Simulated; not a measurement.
# Arsenene bilayer (AA) in a perpendicular field, part 2 of 4

Aim: how the arsenene bilayer (AA) screens a field along its normal, and what the field does to its bands. A positive field points along +c.

Plane-wave DFT, PBE-D3(BJ), built-in PAW (set soft_1); PAW set soft_1 (the session's first sound run).

So far. Step 2 (Relaxing the slab): The lattice constant a goes from 3.610 to 3.580 Å.

## Step 3: Single point, field 0

A sawtooth potential applies the field, turning back in the middle of the vacuum. With the dipole correction the typed value is the field outside the slab. The induced dipole is small, so the SCF threshold is tight.

The cell differs from the one that the last finished run ended in (c 42.600 → 23.781 Å).

input.yaml

```yaml
crystal:
  lattice:
    - [3.5802159472, 0.0, 0.0]
    - [-1.7901079736, 3.1005579613, 0.0]
    - [0.0, 0.0, 23.7807328815]
  atoms:
    - { symbol: As, position: [0.6666666667, 0.3333333333, 0.3784576382] }
    - { symbol: As, position: [0.3333333333, 0.6666666667, 0.4371336653] }
    - { symbol: As, position: [0.6666666667, 0.3333333333, 0.5628663347] }
    - { symbol: As, position: [0.3333333333, 0.6666666667, 0.6215423618] }
kpoints:
  mp_grid: { grid: [18, 18, 1] }
  band_path:
    path: [[0, 0, 0], [0.5, 0, 0], [0.33333333, 0.33333333, 0], [0, 0, 0]]
    npoints: 16
hamiltonian:
  xc: pbe
  dispersion: d3bj
  pseudopotentials: { kind: paw, paw: { folder: soft_1 } }
scf:
  occupations: { method: fermi_dirac, width: 0.05 }
  convergence: { dr2_threshold: 1.0e-10 }
efield:
  axis: 3
  dipole_correction: true
  ramp_position: 0.97
  ramp_width: 0.06
  amplitude: 0
output:
  dos: { projected: true, e_range: [-6, 5] }
  bader: true
  write_potential: true
  write_density: true
  volumetric_format: npy
  elf: true
```

Run with:

```
$ dft run input.yaml --threads 4 --pin off --max-ram 6144MiB --backend cpu --events-out ev --progress --plain --runs-dir out
```

Numbers of over 12 decimals in the logs are rounded to 6 here.

The log of the run:

```text
[...]
Crystal: 4 atoms, lattice volume = 263.982 Å³
Basis set: ecut = 420 eV, 5077 PW (Γ)
Bands: 36, of which v1, the nominal top of the filled ones, is band 30 counted from 1 (29 counted from 0)
Symmetry: 6 space group operations
k-points: 37 of 324 (time reversal used)
[...]
SCF iter   1: F=—  HF=-19425.725248 eV  |F-HF|=—  |Δ(HF+E_count)|=         —  Δρ=1.61e-2  dr2=5.46e-1  ethr=9.08e-4  p=0.000 e·Å  D=3.17e-14 V/Å  ΔV_dip=-0.00 eV  dr2_dipole=8.11e-13  V_vac-E_F(+/−)=5.11/5.11 eV  ⟨swp⟩=1.0  Hψ=7706  notcnv=0
efield: sawtooth ramp at fractional position 0.9700 (set: `efield.ramp_position`, or a place that a band, a saddle search or an elastic batch's reference lends), width 0.0600; the density the first Hamiltonian is built on has a dipole p = 0.000 e·Å; the dipole correction subtracts the counter field D = 3.17e-14 V/Å, which shifts the + side's vacuum level by -0.00 eV against the − side's; the planar-averaged density in the ramp window peaks in size at 2.1e-7 e/Å³
[...]
SCF iter   2: F=—  HF=-19425.666836 eV  |F-HF|=—  |Δ(HF+E_count)|=   5.84e-2  Δρ=8.86e-3  dr2=1.68e-1  ethr=9.08e-4  p=-0.000 e·Å  D=-2.40e-7 V/Å  ΔV_dip=0.00 eV  dr2_dipole=1.01e-11  V_vac-E_F(+/−)=4.78/4.78 eV  ⟨swp⟩=2.1  Hψ=1562  notcnv=0
[...]
SCF iter  12: F=-19425.649169 eV  HF=-19425.649169 eV  |F-HF|=5.09e-11  |Δ(HF+E_count)|=  3.02e-10  Δρ=8.46e-8  dr2=4.66e-11  ethr=1.00e-12  p=-0.000 e·Å  D=-1.53e-7 V/Å  ΔV_dip=0.00 eV  dr2_dipole=3.23e-12  V_vac-E_F(+/−)=4.47/4.47 eV  ⟨swp⟩=3.0  Hψ=3700  notcnv=0
SCF 1 converged in 12 iterations: F = -19425.649169 eV  dr2 = 4.66e-11
[...]
NSCF: frozen V_eff on 49 k-points
efield: sawtooth ramp at fractional position 0.9700 (kept from the solve that this one continues, or follows in the run), width 0.0600; the density the first Hamiltonian is built on has a dipole p = -0.000 e·Å; the dipole correction subtracts the counter field D = -1.53e-7 V/Å, which shifts the + side's vacuum level by +0.00 eV against the − side's; the planar-averaged density in the ramp window peaks in size at 2.3e-7 e/Å³
[...]
SCF converged after 12 iterations
Free energy (F): -19425.649169 eV
[...]
Internal energy: -19425.649114 eV  (E = F + TS)
E sigma→0 (E₀):  -19425.649142 eV
Entropy (-TS):   -0.000055 eV (-0.014 meV/atom)
Fermi energy:    0.290062 eV
Dipole field:    D = 0.000002 V/Å  (p = 0.000003 e·Å, saw-weighted, corrected)
Work function:   Φ+ = 4.4669 eV   Φ− = 4.4670 eV
Levels:          The Fermi level and band energies are counted from a zero that moves with the ramp; work functions are not
[...]
--- Band table (eV; the first three rows and the last of 37) ---
  k-point 0: bands = [... 26 lower, -0.6448, -0.5177, -0.5177, -0.2715, 1.3368, 2.1436, 2.8995, 2.8995, ... 2 higher]
  k-point 1: bands = [... 26 lower, -0.9989, -0.7462, -0.6150, -0.1366, 1.7555, 2.3495, 2.8270, 2.8967, ... 2 higher]
  k-point 2: bands = [... 26 lower, -1.6091, -1.0052, -0.8652, -0.0997, 1.9672, 2.2952, 2.9276, 3.1890, ... 2 higher]
  k-point 36: bands = [... 26 lower, -3.1627, -3.1627, -2.2496, -2.2496, 0.7218, 1.8833, 3.3169, 3.3169, ... 2 higher]
--- Bader charges: 4 sites ---
  site symbol  charge [e]  shift [e]
     0     As     -0.0045     0.0000
     1     As      0.0045     0.0000
     2     As      0.0045     0.0000
     3     As     -0.0045     0.0000
  estimated error of the sums over rays = 2.1e-4 e
```

The job ended after 22 s (4 threads of Arm Neoverse V2, shared host; peak memory 0.72 GiB).

Numbers from this step:

```
dipole along the normal            : 2.84e-6 e·Å
gap along the path                 : 0.7105 eV
smallest direct gap along the path : 1.591 eV
ionisation energy, upper face      : 4.845 eV
electron affinity, upper face      : 4.134 eV
gap, the smaller of path and mesh  : 0.7105 eV
```

Running mean over a fixed 2.5 Å (it still follows the layers) of the planar mean; the ramp of the sawtooth is left out. Table of electron's electrostatic potential energy less the Fermi level by z:

z (Å), electron's electrostatic potential energy less the Fermi level (eV) and a bar from the least value:
```
        3       4.47 ##############################
        4       4.47 ##############################
        5       4.46 ##############################
        6       4.41 ##############################
        7       3.64 ###########################
        8       0.91 #################
        9      -2.74 ###
       10      -3.44 #
       11      -0.86 ##########
       12       0.15 ##############
       13      -1.67 #######
       14      -3.59 
       15      -2.13 #####
       16       1.55 ###################
       17       4.02 ############################
       18       4.44 ##############################
       19       4.46 ##############################
       20       4.47 ##############################
```

The density of states has structure finer than the step of the table below, so its rows give means over 0.2 eV, whole bins alone (the curve runs from -6 to 2.33 eV). Peaks (eV: height): -4.84: 8.42, -4.24: 6.26, -3.13: 5.39, -2.14: 5.15, -1.70: 6.19, 1.80: 5.39, 2.08: 5.73.

Table of density of states by energy, zero at the Fermi level of the run, which the smearing sets inside the gap; means over each step:

```
energy (eV)  density of states (states/eV a cell)
       -5.6                                     0
       -5.4                                 0.257
       -5.2                                 0.689
       -5.0                                  3.08
       -4.8                                  4.44
       -4.6                                  1.38
       -4.4                                  1.40
       -4.2                                  4.10
       -4.0                                  2.40
       -3.8                                  1.94
       -3.6                                  2.02
       -3.4                                  2.25
       -3.2                                  3.51
       -3.0                                  2.87
       -2.8                                  3.99
       -2.6                                  2.50
       -2.4                                  2.30
       -2.2                                  3.11
       -2.0                                  3.74
       -1.8                                  4.49
       -1.6                                  3.68
       -1.4                                  1.30
       -1.2                                  1.13
       -1.0                                 0.927
       -0.8                                 0.650
       -0.6                                 0.679
       -0.4                                  1.03
       -0.2                                     0
        0.0                                     0
        0.2                                     0
        0.4                                 0.448
        0.6                                  1.22
        0.8                                  1.35
        1.0                                  1.44
        1.2                                  1.84
        1.4                                  3.09
        1.6                                  3.10
        1.8                                  4.54
        2.0                                  3.26
        2.2                                  1.36
```

Projected DOS per atom over height of the atomic layer and energy from the Fermi level. Layers: As As As As from below.

Ten even steps from '0' (0.00 states/eV) to '9' (1.01 states/eV), each cell a mean:
```
4444
8998
6666
3333
3223
0000
0000
2112
1111
2222
9889
9889
5665
7997
7777
5445
5555
6666
5665
5665
0000
0000
```
Columns: height of the atomic layer (Å) from 9 to 14.8 (not evenly spaced); rows upwards: energy from the Fermi level (eV) from -5.96 to 2.32.

The electronic bands at the labelled points (eV, zero at the Fermi level of the run, which the smearing sets inside the gap):

| point | band 27 | band 28 | band 29 | band 30 | band 31 | band 32 | band 33 | band 34 |
| --- | --- | --- | --- | --- | --- | --- | --- | --- |
| Γ | -0.93 | -0.81 | -0.81 | -0.56 | 1.05 | 1.85 | 2.61 | 2.61 |
| halfway | -2.13 | -1.97 | -1.73 | -0.99 | 0.63 | 1.39 | 3.15 | 3.29 |
| M | -2.99 | -2.88 | -2.71 | -2.19 | 0.87 | 0.98 | 2.01 | 3.06 |
| halfway | -3.73 | -3.12 | -2.96 | -2.17 | 1.33 | 1.80 | 2.42 | 2.96 |
| K | -3.45 | -3.45 | -2.54 | -2.54 | 0.43 | 1.59 | 3.03 | 3.03 |
| halfway | -3.27 | -3.10 | -1.62 | -1.06 | 1.78 | 2.24 | 2.32 | 2.99 |
| Γ | -0.93 | -0.81 | -0.81 | -0.56 | 1.05 | 1.85 | 2.61 | 2.61 |

Valence density in the ca plane at fractional y = 0.333, with atoms of As within 0.2 Å of it. It is the smooth field of the valence electrons, not physical close to the nuclei.

Ten steps, logarithmic in the rise over the least value, from '0' (0 e/Å³) to '9' (33 e/Å³), each cell a mean:
```
00000000000001221110000001221110000000000000
00000000000013563110000012563210000000000000
00000000000025996210000024996210000000000000
00000000000014885210000014785210000000000000
00000000000012332110000012332110000000000000
00000000000001111111000001111111000000000000
00000000000000001111100000001111100000000000
00000000000000001111100000001111100000000000
00000000000000011111000000011111000000000000
```
Columns run along c (16.0 Å, from fractional 0.16 to 0.83 of the cell), rows up along a (3.6 Å). Atoms in or near the plane, at fractional coordinates: As at (0.38, 0.67), As at (0.56, 0.67).

Electrostatic potential energy in the ca plane at fractional y = 0.333, with atoms of As within 0.2 Å of it. With pseudopotentials it is smooth inside the atoms' cores, unlike the true potential.

Ten even steps from '0' (-16 eV) to '9' (5 eV), each cell a mean:
```
99999999999974112678899974102677899999999999
99999999999840450278999850460178999999999999
99999999999823996068999832996068999999999999
99999999999832993168999831894068999999999999
99999999999861000478899861000478899999999999
99999999999987546677889987545677889999999999
99999999999998887655689998887655689999999999
99999999999999887644689999887644689999999999
99999999999998777666789998777666789999999999
```
Columns run along c (16.0 Å, from fractional 0.16 to 0.83 of the cell; values clipped at the 3rd and 97th percentile), rows up along a (3.6 Å). Atoms in or near the plane, at fractional coordinates: As at (0.38, 0.67), As at (0.56, 0.67).

ELF in the ca plane at fractional y = 0.333, with atoms of As within 0.2 Å of it. It is the smooth field of the valence electrons, not physical close to the nuclei.

Ten even steps from '0' (0.00) to '9' (0.90), each cell a mean:
```
00000000136888766654310267766654432100000000
00000001368998535542101688535542100000000000
00000002479996212542002897212442000000000000
00000001479997313542001797313542100000000000
00000000257998656653201488656653210000000000
00000000013567666665531146666665543200000000
00000000000112235566762001234566776420000000
00000000000000124556762000124556777521000000
00000000001244556666641024456666665310000000
```
Columns run along c (16.0 Å, from fractional 0.16 to 0.83 of the cell), rows up along a (3.6 Å). Atoms in or near the plane, at fractional coordinates: As at (0.38, 0.67), As at (0.56, 0.67).

The gap is 0.71 eV, with the valence edge 4.84 eV and the conduction edge 4.13 eV under the upper vacuum level.

## Step 4: Single point, field 0.05 V/Å

input.yaml: that of step 3 with these lines changed.

```diff
@@ -27,6 +27,4 @@
   ramp_width: 0.06
-  amplitude: 0
+  amplitude: 0.05
 output:
-  dos: { projected: true, e_range: [-6, 5] }
-  bader: true
   write_potential: true
@@ -34,2 +32 @@
   volumetric_format: npy
-  elf: true
```

The log of the run:

```text
[...]
Crystal: 4 atoms, lattice volume = 263.982 Å³
Basis set: ecut = 420 eV, 5077 PW (Γ)
Bands: 36, of which v1, the nominal top of the filled ones, is band 30 counted from 1 (29 counted from 0)
Symmetry: 6 space group operations
k-points: 37 of 324 (time reversal used)
[...]
k-point 0: bands = [... 26 lower, -0.6459, -0.5170, -0.5170, -0.2717, 1.3365, 2.1436, 2.8958, 2.8958, ... 2 higher]
  k-point 1: bands = [... 26 lower, -0.9980, -0.7472, -0.6143, -0.1367, 1.7551, 2.3494, 2.8253, 2.8981, ... 2 higher]
  k-point 2: bands = [... 26 lower, -1.6090, -1.0062, -0.8645, -0.0998, 1.9666, 2.2954, 2.9270, 3.1880, ... 2 higher]
  k-point 36: bands = [... 26 lower, -3.1631, -3.1628, -2.2526, -2.2465, 0.7215, 1.8833, 3.3145, 3.3187, ... 2 higher]
[key lines of the parts left out:]
SCF converged after 14 iterations
Free energy (F): -19425.649783 eV
Fermi energy:    0.289850 eV
Dipole field:    D = 0.016828 V/Å  (p = 0.024550 e·Å, saw-weighted, corrected)
```

Elapsed: 14 s, on 4 threads; peak memory 0.69 GiB.

The dipole is 0.0245 e·Å, and the gap 0.710 eV.

## Step 5: Single point, field -0.05 V/Å

input.yaml: that of step 4 with these lines changed.

```diff
@@ -27,3 +27,3 @@
   ramp_width: 0.06
-  amplitude: 0.05
+  amplitude: -0.05
 output:
```

The log of the run:

```text
[...]
Crystal: 4 atoms, lattice volume = 263.982 Å³
Basis set: ecut = 420 eV, 5077 PW (Γ)
Bands: 36, of which v1, the nominal top of the filled ones, is band 30 counted from 1 (29 counted from 0)
Symmetry: 6 space group operations
k-points: 37 of 324 (time reversal used)
[...]
k-point 0: bands = [... 26 lower, -0.6459, -0.5170, -0.5170, -0.2717, 1.3365, 2.1436, 2.8958, 2.8958, ... 2 higher]
  k-point 1: bands = [... 26 lower, -0.9980, -0.7472, -0.6143, -0.1367, 1.7551, 2.3494, 2.8253, 2.8981, ... 2 higher]
  k-point 2: bands = [... 26 lower, -1.6090, -1.0062, -0.8645, -0.0998, 1.9666, 2.2954, 2.9270, 3.1880, ... 2 higher]
  k-point 36: bands = [... 26 lower, -3.1631, -3.1628, -2.2526, -2.2465, 0.7215, 1.8833, 3.3145, 3.3187, ... 2 higher]
[key lines of the parts left out:]
SCF converged after 14 iterations
Free energy (F): -19425.649783 eV
Fermi energy:    0.289850 eV
Dipole field:    D = -0.016828 V/Å  (p = -0.024550 e·Å, saw-weighted, corrected)
```

The job ended after 14 s (4 threads; peak memory 0.69 GiB).

The dipole is -0.0245 e·Å, and the gap 0.710 eV.

## Step 6: Atoms held, field 0.1 V/Å

input.yaml: that of step 5 with these lines changed.

```diff
@@ -25,5 +25,5 @@
   dipole_correction: true
-  ramp_position: 0.97
-  ramp_width: 0.06
-  amplitude: -0.05
+  ramp_position: 0.9533
+  ramp_width: 0.0934
+  amplitude: 0.1
 output:
```

The log of the run:

```text
[...]
Crystal: 4 atoms, lattice volume = 263.982 Å³
Basis set: ecut = 420 eV, 5077 PW (Γ)
Bands: 36, of which v1, the nominal top of the filled ones, is band 30 counted from 1 (29 counted from 0)
Symmetry: 6 space group operations
k-points: 37 of 324 (time reversal used)
[...]
k-point 0: bands = [... 26 lower, -0.6490, -0.5148, -0.5148, -0.2722, 1.3357, 2.1434, 2.8875, 2.8875, ... 2 higher]
  k-point 1: bands = [... 26 lower, -0.9956, -0.7503, -0.6122, -0.1371, 1.7539, 2.3493, 2.8203, 2.9020, ... 2 higher]
  k-point 2: bands = [... 26 lower, -1.6087, -1.0091, -0.8626, -0.1001, 1.9647, 2.2958, 2.9249, 3.1850, ... 2 higher]
  k-point 36: bands = [... 26 lower, -3.1643, -3.1636, -2.2557, -2.2435, 0.7206, 1.8832, 3.3116, 3.3199, ... 2 higher]
[key lines of the parts left out:]
SCF converged after 14 iterations
Free energy (F): -19425.651624 eV
Fermi energy:    0.289219 eV
Dipole field:    D = 0.033661 V/Å  (p = 0.049107 e·Å, saw-weighted, corrected)
```

Elapsed: 14 s, on 4 threads; peak memory 0.69 GiB.

The dipole is 0.0491 e·Å, and the gap 0.710 eV.

## Step 7: Single point, field 0.2 V/Å

input.yaml: that of step 6 with these lines changed.

```diff
@@ -27,3 +27,3 @@
   ramp_width: 0.0934
-  amplitude: 0.1
+  amplitude: 0.2
 output:
```

The log of the run:

```text
[...]
Crystal: 4 atoms, lattice volume = 263.982 Å³
Basis set: ecut = 420 eV, 5077 PW (Γ)
Bands: 36, of which v1, the nominal top of the filled ones, is band 30 counted from 1 (29 counted from 0)
Symmetry: 6 space group operations
k-points: 37 of 324 (time reversal used)
[...]
k-point 0: bands = [... 26 lower, -0.6607, -0.5072, -0.5072, -0.2741, 1.3322, 2.1429, 2.8658, 2.8658, ... 2 higher]
  k-point 1: bands = [... 26 lower, -0.9867, -0.7617, -0.6048, -0.1389, 1.7491, 2.3489, 2.8040, 2.9142, ... 2 higher]
  k-point 2: bands = [... 26 lower, -1.6076, -1.0201, -0.8557, -0.1015, 1.9576, 2.2975, 2.9164, 3.1739, ... 2 higher]
  k-point 36: bands = [... 26 lower, -3.1684, -3.1670, -2.2621, -2.2377, 0.7171, 1.8826, 3.3039, 3.3204, ... 2 higher]
[key lines of the parts left out:]
SCF converged after 14 iterations
Free energy (F): -19425.658991 eV
Fermi energy:    0.286676 eV
Dipole field:    D = 0.067343 V/Å  (p = 0.098244 e·Å, saw-weighted, corrected)
```

The job ended after 14 s (4 threads; peak memory 0.69 GiB).

The dipole is 0.0982 e·Å, and the gap 0.707 eV.

## Step 8: Single point, field 0.3 V/Å

input.yaml: that of step 7 with these lines changed.

```diff
@@ -25,6 +25,8 @@
   dipole_correction: true
-  ramp_position: 0.9533
-  ramp_width: 0.0934
-  amplitude: 0.2
+  ramp_position: 0.9503
+  ramp_width: 0.0994
+  amplitude: 0.3
 output:
+  dos: { projected: true, e_range: [-6, 5] }
+  bader: true
   write_potential: true
@@ -32 +34,2 @@
   volumetric_format: npy
+  elf: true
```

The log of the run:

```text
[...]
Crystal: 4 atoms, lattice volume = 263.982 Å³
Basis set: ecut = 420 eV, 5077 PW (Γ)
Bands: 36, of which v1, the nominal top of the filled ones, is band 30 counted from 1 (29 counted from 0)
Symmetry: 6 space group operations
k-points: 37 of 324 (time reversal used)
[...]
k-point 2: bands = [... 26 lower, -1.6059, -1.0365, -0.8461, -0.1037, 1.9457, 2.2999, 2.9002, 3.1571, ... 2 higher]
  k-point 36: bands = [... 26 lower, -3.1750, -3.1728, -2.2686, -2.2322, 0.7112, 1.8816, 3.2938, 3.3186, ... 2 higher]
--- Bader charges: 4 sites ---
  site symbol  charge [e]  shift [e]
     0     As     -0.0276     0.0000
     1     As      0.0170     0.0000
     2     As     -0.0079     0.0000
     3     As      0.0185     0.0000
  estimated error of the sums over rays = 2.8e-4 e
[key lines of the parts left out:]
SCF converged after 14 iterations
Free energy (F): -19425.671275 eV
Fermi energy:    0.282400 eV
Dipole field:    D = 0.101065 V/Å  (p = 0.147440 e·Å, saw-weighted, corrected)
```

The job ended after 23 s (4 threads; peak memory 0.7 GiB).

The dipole is 0.147 e·Å, and the gap 0.703 eV.

(Part 2 of 4 ends here.)

[Logs are printed without paths, hosts, clocks, repeated set-up lines and the standing remarks that a program may print on its own settings, such as how far it seeks lower states.]

[Hosts, paths, dates, database ids (printed as entryN), source tags and the programs' standing remarks are cut or masked in the printed files.]

[Maps of the electrostatic potential energy from the program leave out the sawtooth potential of an applied field or a dipole correction, so their vacuum need not be flat; planar profiles and work functions include it.]

[The density of states shown here was stored with 400 of the rows of the run's finer table, so its peaks can read low, often by over a quarter, or be missed, and its means over a window can be off by a tenth or more.]
